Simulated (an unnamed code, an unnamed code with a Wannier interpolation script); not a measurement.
# G0W0 band structure of ZrS2 (1T monolayer), part 2 of 2

Aim: the G0W0 bands of ZrS2 (1T monolayer) along the symmetry lines, with the gap off the mesh.

unnamed code; LDA, Wannier functions and G0W0, plane waves, PAW. Known limits of the many-body steps: not at the basis limit; no spin-orbit coupling.

So far. Step 3 (Wannier functions (S:3p Zr:4d) on 24×24×1): Near the gap the model misses directly solved bands by 0.0 meV r.m.s. and by 0 meV at most in the window tested. This tests the starting bands, not the corrections carried with them. Step 4 (G0W0 at every point of the mesh: 12×12×1 mesh, 530 …): The gap on the mesh goes from 0.99 eV to 2.22 eV, a correction of +1.23 eV. Between the two edge states, bare exchange in place of the xc potential would open the gap by 6.64 eV, and correlation takes back 5.42 eV.

**5. Interpolating the corrections**

A script adds the corrections, carried to the Wannier functions and back, to the LDA levels, along the path and on a 26×26×1 mesh.

| Property | Result |
| --- | --- |
| G0W0 gap over the zone | 2.215 eV |
| valence top at | Γ |
| conduction bottom at | M |
| starting gap over the zone | 0.9870 eV |
| least direct G0W0 gap | 2.935 eV |
| G0W0 gap on the mesh | 2.216 eV |
| valence width, start | 4.514 eV |
| valence width, G0W0 | 4.509 eV |
| gap by a rigid shift | 2.215 eV |

Levels solved directly plus the interpolated quasiparticle correction. Limits: finite bands, cutoff and mesh; gap short on this mesh; no spin-orbit coupling. The quasiparticle bands at the labelled points (eV, zero at the valence-band top of each set):

```
  point  band 9  band 10  band 11  band 12  band 13  band 14  band 15
      Γ   -2.68    -1.10     0.00     0.00     2.93     2.93     3.81
halfway   -2.44    -2.42    -0.92    -0.59     2.64     4.16     4.50
      M   -2.48    -2.39    -1.35    -1.04     2.22     4.88     5.18
halfway   -2.38    -2.26    -1.90    -1.40     2.98     4.75     4.80
      K   -3.31    -1.92    -1.92    -1.78     3.70     4.47     4.47
halfway   -2.84    -2.09    -1.61    -0.61     3.31     3.53     4.91
      Γ   -2.68    -1.10     0.00     0.00     2.93     2.93     3.81
```

The same for LDA:

```csv
point,band 9,band 10,band 11,band 12,band 13,band 14,band 15
Γ,-2.77,-0.98,0.00,0.00,1.57,1.57,2.53
M,-2.55,-2.42,-1.24,-0.96,0.99,3.44,3.78
K,-3.28,-1.92,-1.92,-1.65,2.34,3.16,3.16
Γ,-2.77,-0.98,0.00,0.00,1.57,1.57,2.53
```

The first set of quasiparticle bands as a text plot (rows in eV, shown from -4.5 to 3.8 only):

```
    3.6 |+    ++                      +++++++++   ++++          +
    3.3 |   ++                      ++         ++++++++++++++
    2.9 |+++++++++                 +                       ++++++
    2.6 |         ++++          +++
    2.2 |             ++++++++++
    1.9 |
    1.6 |
    1.2 |
    0.9 |
    0.5 |
    0.2 |*                                                      *
   -0.2 | ****                                               ***
   -0.5 |   ********                                *********
   -0.9 | ****  ********    **                    **     *******
   -1.2 |*    **      *************          *****    ***       *
   -1.6 |                       *********  **       **   **
   -1.9 |       **                 ************   **  ***
   -2.3 |         ********************       *********
   -2.6 |**********************     **       *******  ***********
   -3.0 |   **            ******      **   **       **     *****
   -3.3 |     ************      ***************************
   -3.6 |     ********                ************       ****
   -4.0 |*****        **            **                       ****
   -4.3 |               ************
         Γ                   M           K                      Γ
```

Wannier model on a dense mesh, Gaussian width 0.15 eV. Limits: finite bands, cutoff and mesh; gap short on this mesh; no spin-orbit coupling. Density of states against energy, zero at the valence-band top of each set; read off at these points; values in states/eV/cell:

| energy (eV) | G0W0 | LDA |
| --- | --- | --- |
| -5.000 | 0 | 0 |
| -4.750 | 0.0201 | 0.0217 |
| -4.500 | 0.557 | 0.563 |
| -4.250 | 1.12 | 1.10 |
| -4.000 | 1.63 | 1.55 |
| -3.750 | 2.43 | 2.39 |
| -3.500 | 3.77 | 3.41 |
| -3.300 | 4.86 | 4.62 |
| -3.250 | 4.77 | 4.67 |
| -3.200 | 4.68 | 4.73 |
| -3.000 | 1.83 | 2.38 |
| -2.750 | 2.44 | 2.97 |
| -2.500 | 6.14 | 5.84 |
| -2.400 | 6.52 | 5.55 |
| -2.250 | 4.96 | 4.44 |
| -2.000 | 2.98 | 3.20 |
| -1.750 | 1.54 | 1.44 |
| -1.500 | 2.34 | 1.91 |
| -1.300 | 3.73 | 3.33 |
| -1.250 | 3.69 | 3.63 |
| -1.000 | 2.95 | 3.38 |
| -0.750 | 2.32 | 2.21 |
| -0.500 | 1.96 | 2.39 |
| -0.250 | 0.427 | 0.591 |
| 0.000 | 0.171 | 0.143 |
| 0.250 | 0.00534 | 0.00435 |
| 0.500 | 0 | 0 |
| 0.750 | 0 | 0.0223 |
| 1.000 | 0 | 0.615 |
| 1.250 | 0 | 1.29 |
| 1.500 | 0 | 1.78 |
| 1.750 | 2.5e-5 | 2.24 |
| 2.000 | 0.0221 | 1.91 |
| 2.250 | 0.686 | 1.49 |
| 2.500 | 1.26 | 1.28 |
| 2.750 | 1.53 | 1.84 |
| 3.000 | 2.23 | 2.37 |
| 3.250 | 1.93 | 3.05 |
| 3.500 | 1.56 | 3.65 |
| 3.750 | 1.33 | 2.29 |
| 4.000 | 1.70 | 0.0397 |
| 4.250 | 2.01 | 0.0312 |
| 4.500 | 2.33 | 1.12 |
| 4.750 | 3.02 | 2.46 |
| 5.000 | 3.74 | 2.75 |

Corrections by starting level (eV, on the run's own energy scale, so only their differences matter):

```csv
start,correction
-4.51,−0.36
-3.64,−0.38
-3.36,−0.39
-3.07,−0.43
-2.61,−0.28
-2.45,−0.36
-2.12,−0.41
-1.51,−0.37
-1.16,−0.45
-0.65,−0.31
0.00,−0.37
0.99,+0.86
1.65,+0.96
2.34,+0.99
3.05,+0.96
3.40,+1.01
3.78,+1.03
```

**6. LDA+SOC bands, for comparison**

The many-body steps leave out spin-orbit coupling, so its effect is taken from a two-component run, with twice the bands.

This step: DFT, LDA with spin-orbit coupling, plane waves, PAW.

input.yaml

```yaml
crystal:
  lattice:
    - [3.6112104441, 0.0, 0.0]
    - [-1.805605222, 3.127399983, 0.0]
    - [0.0, 0.0, 28.9]
  atoms:
    - { symbol: Zr, position: [0.0, 0.0, 0.5] }
    - { symbol: S, position: [0.3333333333, 0.6666666667, 0.5497265268] }
    - { symbol: S, position: [0.6666666667, 0.3333333333, 0.4502734732] }
  periodic: [true, true, false]
kpoints:
  mp_grid: { grid: [12, 12, 1] }
  band_path:
    path:
      - [0, 0, 0]
      - [0.5, 0, 0]
      - [0.3333333333333, 0.3333333333333, 0]
      - [0, 0, 0]
    npoints: 10
hamiltonian:
  xc: lda
scf:
  occupations: { method: fermi_dirac, width: 0.02 }
  n_extra_bands: 10
magnetization:
  noncollinear: true
  spin_orbit: true
output:
  eigenvalues: true
  forces: true
  stress: true
```

Run with:

```bash
$ dft run input.yaml --threads 12 --pin off --max-ram 27648MiB --backend cpu --events-out ev --progress --plain --runs-dir out
```

Numbers of over 12 decimals in the logs are rounded to 6 here.

The log of the run:

```text
[...]
non-collinear run that drives no moment, with spin-orbit: no starting moment large enough to seed its density (crystal.atoms[].spin), no starting occupations that ask for one, no magnetisation constraint and no magnetic field, so the semilocal B_xc is pinned to zero
Crystal: 3 atoms, lattice volume = 326.388 Å³
Basis set: ecut = 420 eV, 6301 PW (Γ)
Bands: 34, of which v1, the nominal top of the filled ones, is band 24 counted from 1 (23 counted from 0)
Symmetry: 12 space group operations + 12 with time reversal
[...]
k-points: 19 of 144
Projection manifold: j_resolved (fully-relativistic pseudo-atomic orbitals)
[...]
SCF iter   1: F=—  HF=-5822.839802 eV  |F-HF|=—  |Δ(HF+E_count)|=         —  Δρ=2.24e-2  dr2=2.57e0  dr2_m=0.00e0 (ungated)  ethr=3.10e-3  |M|=0.00e0 ∫|m|=0.00e0 μB  |m|>n=0.0e0 m-floor=0.0e0 τ_xc=0.0e0  β_m=0.30  ⟨swp⟩=14.3  Hψ=2718  notcnv=0
[...]
SCF iter   9: F=-5821.963530 eV  HF=-5821.963530 eV  |F-HF|=1.76e-9  |Δ(HF+E_count)|=   9.75e-8  Δρ=9.88e-7  dr2=2.76e-9  dr2_m=0.00e0 (ungated)  ethr=4.17e-10  |M|=0.00e0 ∫|m|=0.00e0 μB  |m|>n=0.0e0 m-floor=0.0e0 τ_xc=0.0e0  ⟨swp⟩=19.7  Hψ=2427  notcnv=0
SCF 1 converged in 9 iterations: F = -5821.963530 eV  dr2 = 2.76e-9
[...]
SCF converged after 9 iterations
Magnetization: |M| = 0.0000 μB,  M = (+0.0000, +0.0000, +0.0000) μB
Absolute magnetization: 0.0000 μB (∫|m|)
  site 0: m = (+0.0000, +0.0000, +0.0000) μB, |m| = 0.0000 μB  (R = 1.04 Å)
  site 1: m = (+0.0000, +0.0000, +0.0000) μB, |m| = 0.0000 μB  (R = 1.04 Å)
  site 2: m = (+0.0000, +0.0000, +0.0000) μB, |m| = 0.0000 μB  (R = 1.04 Å)
Free energy (F): -5821.963530 eV
[...]
Internal energy: -5821.963530 eV  (E = F + TS)
E sigma→0 (E₀):  -5821.963530 eV
Fermi energy:    -6.003895 eV
[...]
--- Forces (eV/Å), atoms counted from 1 ---
  atom   1  Zr    -0.00000000    -0.00000000     0.00000000
  atom   2  S      0.00000000    -0.00000000     0.01253176
  atom   3  S     -0.00000000     0.00000000    -0.01253176
  max |Σ_I F_I| component: 1.39e-17 eV/Å
--- 2D stress c σ (N/m, compression-positive) ---
       -0.117925       0.000000       0.000000
        0.000000      -0.117925       0.000000
        0.000000       0.000000       0.000000
  P = ½ c Tr σ = -0.1179 N/m
--- Band table (eV; the first three rows and the last of 19) ---
  k-point 0: bands = [... 20 lower, -6.5507, -6.5507, -6.4632, -6.4632, -4.9424, -4.9424, -4.9376, -4.9376, ... 6 higher]
  k-point 1: bands = [... 20 lower, -7.0221, -7.0221, -6.7332, -6.7332, -4.8572, -4.8572, -4.6601, -4.6601, ... 6 higher]
  k-point 2: bands = [... 20 lower, -7.1451, -7.1451, -6.9969, -6.9969, -4.9277, -4.9277, -4.1365, -4.1365, ... 6 higher]
  k-point 18: bands = [... 20 lower, -8.4249, -8.4249, -8.1615, -8.1615, -4.1693, -4.1693, -3.3740, -3.3740, ... 6 higher]
```

Elapsed: 8.3 s, on 12 threads of Intel Xeon 6975P-C (Granite Rapids), shared host; peak memory 2.4 GiB; 75 s of CPU time.

Numbers from this step:

```
filled bands         : 24
gap                  : 0.9433 eV
valence top at       : Γ
conduction bottom at : M
least direct gap     : 1.521 eV
```

The gap stands −0.04 eV against LDA.

The electronic bands at the labelled points (eV, zero at the top of the highest nominally filled band):

| point | band 21 | band 22 | band 23 | band 24 | band 25 | band 26 | band 27 | band 28 |
| --- | --- | --- | --- | --- | --- | --- | --- | --- |
| Γ | -0.09 | -0.09 | 0.00 | 0.00 | 1.52 | 1.52 | 1.53 | 1.53 |
| halfway | -0.96 | -0.96 | -0.55 | -0.55 | 1.32 | 1.32 | 2.79 | 2.79 |
| M | -1.29 | -1.29 | -0.99 | -0.99 | 0.94 | 0.94 | 3.39 | 3.39 |
| halfway | -1.93 | -1.93 | -1.35 | -1.35 | 1.69 | 1.69 | 3.30 | 3.30 |
| K | -1.96 | -1.96 | -1.70 | -1.70 | 2.29 | 2.29 | 3.09 | 3.09 |
| halfway | -1.69 | -1.69 | -0.58 | -0.58 | 1.96 | 1.96 | 2.26 | 2.26 |
| Γ | -0.09 | -0.09 | 0.00 | 0.00 | 1.52 | 1.52 | 1.53 | 1.53 |

**7. HSE06 bands, for comparison**

This step: DFT, HSE06, plane waves, PAW.

input.yaml, as its differences from that of step 6:

```diff
@@ -11,3 +11,3 @@
 kpoints:
-  mp_grid: { grid: [12, 12, 1] }
+  mp_grid: { grid: [6, 6, 1] }
   band_path:
@@ -20,12 +20,7 @@
 hamiltonian:
-  xc: lda
+  xc: hse06
 scf:
-  occupations: { method: fermi_dirac, width: 0.02 }
-  n_extra_bands: 10
-magnetization:
-  noncollinear: true
-  spin_orbit: true
+  occupations: { method: fixed }
+  n_extra_bands: 5
 output:
   eigenvalues: true
-  forces: true
-  stress: true
```

The log of the run:

```text
[...]
davidson cushion auto → on  (no smearing: the cushion is to keep the highest requested band from converging to the state above it; pin scf.eigensolver.cushion to override)
Crystal: 3 atoms, lattice volume = 326.388 Å³
Basis set: ecut = 420 eV, 6301 PW (Γ)
Bands: 17, of which v1, the nominal top of the filled ones, is band 12 counted from 1 (11 counted from 0)
Symmetry: 12 space group operations
[...]
k-points: 7 of 36
[...]
SCF iter   1: F=—  HF=-5992.575330 eV  |F-HF|=—  |Δ(HF+E_count)|=         —  Δρ=7.91e-4  dr2=3.52e-3  ethr=1.77e-3  ⟨swp⟩=7.9  Hψ=619  notcnv=0
[...]
SCF iter   4: F=-5992.577301 eV  HF=-5992.577014 eV  |F-HF|=2.87e-4  |Δ(HF+E_count)|=   2.62e-4  Δρ=1.16e-4  dr2=2.90e-5  ethr=1.35e-6  ⟨swp⟩=3.7  Hψ=307  notcnv=0  defer=1
SCF 1 stopped early in 4 iterations: F = -5992.577301 eV  dr2 = 2.90e-5
[...]
Exchange kernel: α = 0.2500, screened, ω = 0.2079 Å⁻¹, Wigner–Seitz truncation, v(0) = 1046.3247 eV·Å³, q-mesh 6×6×1, nearest image of the exchange supercell L = 21.67 Å, pair-density grid 18×18×125, without the augmentation charges, whose exchange is taken in its separable form by FFT convolution over the k-point mesh (sized by the pseudopotential files, 24×24×200 at the most), smooth part of the exact exchange by density-matrix convolution
Frozen-core exchange: fock
SCF iter   1: F=—  HF=-5996.294780 eV  |F-HF|=—  |Δ(HF+E_count)|=         —  Δρ=3.93e-3  dr2=1.45e-1  ethr=1.21e-6  ⟨swp⟩=10.3  Hψ=736  notcnv=0
[...]
SCF iter   7: F=-5996.267396 eV  HF=-5996.267396 eV  |F-HF|=1.48e-8  |Δ(HF+E_count)|=   3.12e-6  Δρ=4.99e-6  dr2=1.07e-6  ethr=4.47e-8  ⟨swp⟩=3.1  Hψ=327  notcnv=0
SCF 2 stopped early in 7 iterations: F = -5996.267396 eV  dr2 = 1.07e-6
[...]
hybrid outer 1: dexx = +1.155e-2 eV, tail = 9.14e-6 eV
[...]
Frozen-core exchange: fock
SCF iter   1: F=—  HF=-5996.267314 eV  |F-HF|=—  |Δ(HF+E_count)|=         —  Δρ=1.37e-5  dr2=4.17e-7  ethr=1.90e-7  ⟨swp⟩=3.1  Hψ=297  notcnv=0
[...]
SCF iter   2: F=-5996.267314 eV  HF=-5996.267314 eV  |F-HF|=2.52e-8  |Δ(HF+E_count)|=   2.00e-8  Δρ=6.11e-6  dr2=7.74e-8  ethr=1.34e-9  ⟨swp⟩=4.6  Hψ=401  notcnv=0  defer=1
SCF 3 converged in 2 iterations: F = -5996.267314 eV  dr2 = 7.74e-8
hybrid outer 2: dexx = +1.681e-7 eV, tail = 1.66e-7 eV, Δε = 9.27e-4 eV (about 1.26e-4 eV left of the loop's levels)
the search or the solves at the SCF's close seem to have found levels that the self-consistency loop had missed (the run counts 1). By its estimate they hold under 1e-12 electrons; where the run keeps them, the occupations were computed again with them
[...]
hybrid SCF converged: 2 outer / 9 inner (+4 warm-up), last move |dexx| = 1.68e-7 eV, tail = 1.66e-7 eV
Stability not checked: this state was not tested for a lower state beside it, because the functional holds exact exchange (a hybrid, or Hartree-Fock), whose exchange loop this test does not read (fock_operator; see scf.lower_state_search)
Free energy (F): -5996.267314 eV
Frozen-core exchange: fock
[...]
Internal energy: -5996.267314 eV  (E = F + TS)
E sigma→0 (E₀):  -5996.267314 eV
Fermi energy:    -6.983714 eV
[...]
--- Band table (eV; the first three rows and the last of 7) ---
  k-point 0: bands = [... 8 lower, -10.0409, -7.9973, -6.9837, -6.9837, -4.4040, -4.4040, -3.3295, -0.5493, ... 1 higher]
  k-point 1: bands = [... 8 lower, -9.8727, -8.5564, -7.6123, -7.5108, -4.4190, -3.5631, -2.9467, -1.4354, ... 1 higher]
  k-point 2: bands = [... 8 lower, -9.7374, -9.7330, -8.0926, -7.9187, -4.8698, -2.6560, -2.3168, -0.6305, ... 1 higher]
  k-point 6: bands = [... 8 lower, -10.5660, -9.1025, -9.1025, -8.8402, -3.5375, -2.6738, -2.6738, -0.4618, ... 1 higher]
  the weakly bound empty levels are not read free of the cell's end (exact_exchange)
```

It took 88 s on 12 threads; peak memory 4.2 GiB.

Numbers from this step:

```
filled bands         : 12
gap                  : 1.902 eV
valence top at       : Γ
conduction bottom at : M
least direct gap     : 2.580 eV
```

The gap stands +0.92 eV against LDA.

**8. Outcome**

```json
{
  "LDA gap": "0.99 eV",
  "G0W0 gap over the zone": "2.22 eV, indirect",
  "least direct G0W0 gap, in the model": "2.93 eV",
  "with the spin-orbit change": "2.17 eV",
  "GW settings": "12×12×1 mesh, 530 empty bands, screening to 80 eV",
  "known limits": "not at the basis limit; no spin-orbit coupling"
}
```

In words: The Wannier model follows the LDA bands to under 1 meV r.m.s. near the gap. The G0W0 gap over the zone is 2.22 eV, indirect, from Γ to M; on the mesh alone it is 2.22 eV, nearly the same. The valence width in the model goes from 4.51 eV to 4.51 eV. LDA+SOC gives a gap of 0.94 eV on the same path, a spin-orbit change of −0.04 eV that would bring the G0W0 gap to 2.17 eV. HSE06 gives a gap of 1.90 eV on the same path. Bands and cutoff are finite, so the gap is not at the basis limit. The miss can reach some tenths of an eV and take either sign; the mesh is an error of its own. Above the frozen window of the model the interpolated levels need not meet the computed ones, even at points of the mesh.

[Paths, hosts, dates, memory and timing lines, banners, echoed tables and standing remarks are left out of the program output.]

[Logs are printed without paths, hosts, clocks, repeated set-up lines and the standing remarks that a program may print on its own settings, such as how far it seeks lower states.]

[Runs of the session that timed out or met a known fault of the program may be left out.]

[Hosts, paths, dates, database ids (printed as entryN), source tags and the programs' standing remarks are cut or masked in the printed files.]
